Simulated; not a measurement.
Entries from a set of simulations; values are calculated unless marked as measured.

```xyz
7
Lattice="5.501 0.000 0.000 0.000 2.751 0.000 0.000 0.000 22.835" Properties=species:S:1:pos:R:3 subject="Simulated STM of Pd(100)-(2x1) missing row" method="plane-wave DFT, PBE-D3(BJ), built-in PAW; Tersoff-Hamann images (and 1 further level or step)" program="unnamed code" settings_of_one_run="cutoff 420 eV, 12×22×1 k-mesh, Fermi-Dirac occupations, smearing width 0.05 eV, surface Pd(100)-(2x1) missing row, biases (-0.2, -0.7, -1.5, 0.2, 0.7, 1.5) V, heights (2.5, 4) Å" cost="4 runs, 19 min in all on 2 threads of Arm Neoverse N1, shared host (the runs of this entry)" notes="The program’s warnings: xc potential rough in thin density. The in-plane cell was held at the value typed in, not relaxed. Spin-orbit coupling is left out, which matters for the bands of elements this heavy." work_function="4.72 eV" filled_states_sample_bias_minus_0p2_v_setpoint_the_mean_density_at_4_a="corrugation 0.56 Å, highest over Pd" filled_states_sample_bias_minus_0p7_v_setpoint_the_mean_density_at_4_a="corrugation 0.69 Å, highest over Pd" filled_states_sample_bias_minus_1p5_v_setpoint_the_mean_density_at_4_a="corrugation 0.67 Å, highest over Pd" empty_states_sample_bias_plus_0p2_v_setpoint_the_mean_density_at_4_a="corrugation 0.65 Å, highest over Pd" empty_states_sample_bias_plus_0p7_v_setpoint_the_mean_density_at_4_a="corrugation 0.61 Å, highest over Pd" empty_states_sample_bias_plus_1p5_v_setpoint_the_mean_density_at_4_a="corrugation 0.68 Å, highest over Pd"
Pd    1.375    1.375    8.500
Pd    4.126    1.375    8.500
Pd    0.000    0.000   10.445
Pd    2.751    0.000   10.445
Pd    1.425    1.375   12.399
Pd    4.076    1.375   12.399
Pd    0.000    0.000   14.209
```

[Logs are printed without paths, hosts, clocks, repeated set-up lines and the standing remarks that a program may print on its own settings, such as how far it seeks lower states.]

[Hosts, paths, dates, database ids (printed as entryN), source tags and the programs' standing remarks are cut or masked in the printed files.]
